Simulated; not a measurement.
## A hypothetical structure for Nb2BN

Symmetry: R-3m, No. 166, trigonal system. The conventional cell has a = 3.182 Å, b = 3.182 Å, c = 15.748 Å, α = 90.00°, β = 90.00°, γ = 120.00°. Nb has 3 B at 2.24 Å and 3 N at 2.28 Å nearest. N has 6 Nb at 2.28 Å nearest. Nearest to B lie 6 Nb at 2.24 Å. Farther neighbours and most contacts between anions are not listed.

```
method               : DFT, r2SCAN, plane-wave PAW, files of the set soft_1, scalar-relativistic, no spin, cell and ions relaxed at zero pressure; PAW set soft_1 (and 1 further level or step)
program              : unnamed code
settings of one run  : cutoff 500 eV, 10×10×10 k-mesh, smearing width 0.05 eV, PAW set soft 1
cost                 : 2 runs, 27 s in all on 4 threads of Intel Xeon Platinum 8488C (Sapphire Rapids), shared host (the runs of this entry)
notes                : Bands cross the Fermi level, so it is a metal or semimetal at this level. The runs have no spin, and magnetism wasn’t tested.
space group, relaxed : R-3m
conventional cell    : a = 3.182, b = 3.182, c = 15.748 Å; α = 90.0°, β = 90.0°, γ = 120.0°
volume per atom      : 11.51 Å³ (guess 9.67)
```

Nb2BN relaxes to R-3m with a = 3.182, b = 3.182 and c = 15.748 Å. The guessed volume was 16 % too small.

[Logs are printed without paths, hosts, clocks, repeated set-up lines and the standing remarks that a program may print on its own settings, such as how far it seeks lower states.]

[Hosts, paths, dates, database ids (printed as entryN), source tags and the programs' standing remarks are cut or masked in the printed files.]
